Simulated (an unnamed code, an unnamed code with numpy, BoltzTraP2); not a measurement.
# CsTlI2 (invented, alpha-NaFeO2 type): deformation potentials from strained cells, part 2 of 2

Aim: how do the band edges of CsTlI2 (invented, alpha-NaFeO2 type) move and split under small strains? The cell was relaxed beforehand at this level; its volume lies 3.3 % under that of the starting entry.

unnamed code; DFT PBE, scalar-relativistic, plane waves, PAW.

So far. Step 5 (Strained cell: uniform, -0.5 %): The pressure is 0.16 GPa.

## 9. Strained cell: along z, -0.5 %

The opposite sign, so that central differences cancel the even orders.

The cell differs from the one that the last finished run ended in (a 9.218 → 9.137 Å, b 9.218 → 9.137 Å, c 9.218 → 9.137 Å, α 33.3 → 33.7°, β 33.3 → 33.7°, γ 33.3 → 33.7°).

The input, input.yaml:

```yaml
crystal:
  lattice:
    - [2.6446429403, 1.5268853135, 8.6113309447]
    - [-2.6446429403, 1.5268853135, 8.6113309447]
    - [0.0, -3.053770627, 8.6113309447]
  atoms:
    - { symbol: Cs, position: [1.0, 0.0, 0.0] }
    - { symbol: Tl, position: [0.5, 0.5, 0.5] }
    - { symbol: I, position: [0.2416258981, 0.2416258981, 0.2416258981] }
    - { symbol: I, position: [0.7583741019, 0.7583741019, 0.7583741019] }
kpoints:
  mp_grid: { grid: [6, 6, 6] }
hamiltonian:
  xc: pbe
scf:
  occupations: { method: gaussian, width: 0.01 }
  n_extra_bands: 7
output:
  forces: true
  stress: true
  eigenvalues: true
  eigenstates:
    kpoints:
      - [0.5, 0.5, 0.5]
      - [0.0, 0.0, 0.5]
      - [0.0, 0.5, 0.0]
      - [0.5, 0.0, 0.0]
      - [-0.236304066, 0.5, 0.236304066]
      - [-0.236304066, 0.236304066, 0.5]
      - [0.5, -0.236304066, 0.236304066]
  write_potential: true
  volumetric_format: npy
relax:
  adjacent_minimum: "off"
  f_tol: 0.002
  max_steps: 30
```

Started as:

```sh
$ dft run input.yaml --threads 2 --pin off --max-ram 5120MiB --backend cpu --events-out ev --progress --plain --runs-dir out
```

Numbers of over 12 decimals in the logs are rounded to 6 here.

Output:

```text
[...]
Crystal: 4 atoms, lattice volume = 208.639 Å³
Basis set: ecut = 420 eV, 4121 PW (Γ), FFT grids on a1−a2, a2, −a2+a3, exchange–correlation on 72×128×72 points (8 copies of the dense FFT grid, shifted against one another)
Bands: 35, of which v1, the nominal top of the filled ones, is band 28 counted from 1 (27 counted from 0)
Symmetry: 12 space group operations
[...]
--- Relaxed structure (2 steps of the walk, 2 accepted, 0 SCFs on fresh bases) ---
  F+E_penalty+E_count = -32145.19863675 eV   max|allowed force component| = 9.823e-4 eV/Å
  atoms:
    - { symbol: Cs, position: [1.000000, 0.0, -5.551115123125783e-17] }
    - { symbol: Tl, position: [0.500000, 0.500000, 0.500000] }
    - { symbol: I, position: [0.241600, 0.241600, 0.241600] }
    - { symbol: I, position: [0.758400, 0.758400, 0.758400] }
[key lines of the parts left out:]
SCF converged after 4 iterations
Free energy (F): -32145.198637 eV
Fermi energy:    4.336953 eV
P = ⅓ Tr σ = 0.0490 GPa (0.490 kbar)
```

Run time: 9.1 s. Hardware: 2 threads of Intel Xeon Platinum 8488C (Sapphire Rapids), shared host; peak memory 0.65 GiB.

From the run's Fermi level; bands 1 to 28 are filled. Levels at the listed points:

```
     k1       k2      k3  band 26 (eV)  band 27 (eV)  band 28 (eV)  band 29 (eV)  band 30 (eV)  band 31 (eV)
    0.5      0.5     0.5         -1.97         -1.97        -1.624         1.545         2.748         2.748
      0        0     0.5        -1.992        -1.957        -1.566         2.181         3.179         3.212
      0      0.5       0        -1.992        -1.957        -1.566         2.181         3.179         3.212
    0.5        0       0        -1.992        -1.957        -1.566         2.181         3.179         3.212
-0.2363      0.5  0.2363        -1.983        -1.982        -1.519         2.657         2.768         3.178
-0.2363   0.2363     0.5        -1.983        -1.982        -1.519         2.657         2.768         3.178
    0.5  -0.2363  0.2363        -1.983        -1.982        -1.519         2.657         2.768         3.178
```

## 10. Deformation potentials

Levels of different cells share no zero. Differences between bands need none; single edges are taken against a deep semicore band.

This step: DFT PBE, scalar-relativistic, plane waves, PAW (unnamed code with numpy post-processing).

This step gave:

- modulus for uniform scaling (Voigt): 10.7 GPa
- conduction volume potential: -1.672 eV, from the deepest semicore band
- valence volume potential: -2.227 eV, from the deepest semicore band
- longitudinal constants: 16.6, 16.6, 14.6 GPa, along x, y and z of the run's Cartesian frame, ions relaxed
- effective acoustic potentials: 1.65, 2.26 eV, electrons and holes, as the scattering model takes them: the volume part, with a shear part where a uniaxial potential or b and d were obtained; below cubic symmetry the r.m.s. over the strain directions that were run, each counted once
- bulk modulus: 10.7 GPa
- volume deformation potential of the gap: 0.554 eV, dE_gap/dlnV
- pressure coefficient of the gap: -46.9 meV/GPa

Central differences at +-0.005; hydro per unit volume strain; mean over a degenerate set; potential at the nuclei: smooth potential under a Gaussian of 0.2 Å, mean over atoms; neither reference gives absolute potentials. Deformation, by row:

```
strain        band               point  kx (Å⁻¹)  ky (Å⁻¹)  kz (Å⁻¹)  dE/d(strain), from the electrostatic potential at the nuclei (eV)  the same from the deepest semicore band (eV)  lowest branch less the mean (eV)  highest branch less the mean (eV)
 hydro  conduction                   T         0         0    -0.363                                                                  -                                        -1.672                                 -                                  -
 hydro  conduction                   L         0     0.686    -0.121                                                                  -                                        -1.936                                 -                                  -
 hydro     valence  (-0.76,-0.5,-0.24)     0.313     0.543     0.363                                                                  -                                        -2.227                                 -                                  -
    xx  conduction                   T         0         0    -0.363                                                                  -                                        -2.301                                 -                                  -
    xx  conduction                   L         0     0.686    -0.121                                                                  -                                        -4.191                                 -                                  -
    xx  conduction                   L     0.594    -0.343    -0.121                                                                  -                                        -1.314                                 -                                  -
    xx     valence  (-0.76,-0.5,-0.24)     0.313     0.543     0.363                                                                  -                                        -2.529                                 -                                  -
    xx     valence  (-0.76,-0.5,-0.24)     0.626         0    -0.363                                                                  -                                         -1.72                                 -                                  -
    zz  conduction                   T         0         0    -0.363                                                                  -                                        -0.424                                 -                                  -
    zz  conduction                   L         0     0.686    -0.121                                                                  -                                        -1.295                                 -                                  -
    zz     valence  (-0.76,-0.5,-0.24)     0.313     0.543     0.363                                                                  -                                        -2.236                                 -                                  -
```

One per cent more volume, by uniform scaling, moves the gap of 3.07 eV by +6 meV.

## 11. Results

```yaml
modulus_for_uniform_scaling_voigt: 10.7 GPa
conduction_volume_potential: -1.672 eV, from the deepest semicore band
valence_volume_potential: -2.227 eV, from the deepest semicore band
longitudinal_constants: 16.6, 16.6, 14.6 GPa, along x, y and z of the run's Cartesian frame, ions relaxed
effective_acoustic_potentials: 1.65, 2.26 eV, electrons and holes, as the scattering model takes them: the volume part, with a shear part where a uniaxial potential or b and d were obtained; below cubic symmetry the r.m.s. over the strain directions that were run, each counted once
bulk_modulus: 10.7 GPa
volume_deformation_potential_of_the_gap: 0.554 eV, dE_gap/dlnV
pressure_coefficient_of_the_gap: -46.9 meV/GPa
```

The gap changes by 0.55 eV per unit of uniform volume strain, and by -47 meV per GPa of hydrostatic pressure. Uniform shrinking of the cell narrows the gap. Pressure strains the axes unevenly, so the pressure coefficient follows from the strain along each axis and is not the volume potential over the bulk modulus. Differences between bands need no reference. Shifts of a single edge depend on the reference, and the one used here is not absolute. Spin–orbit coupling is left out, which can shift and split bands of the heavier elements. The structure was built on a prototype and is not known to exist; its stability against other structures was not tested. Below cubic symmetry pressure strains the axes unequally, so the pressure coefficient is built from the potentials along the axes and differs from −a/B.

[Launcher and loader lines and one remark on files are left out of these logs.]

[Logs are printed without paths, hosts, clocks, repeated set-up lines and the standing remarks that a program may print on its own settings, such as how far it seeks lower states.]

[Hosts, paths, dates, database ids (printed as entryN), source tags and the programs' standing remarks are cut or masked in the printed files.]
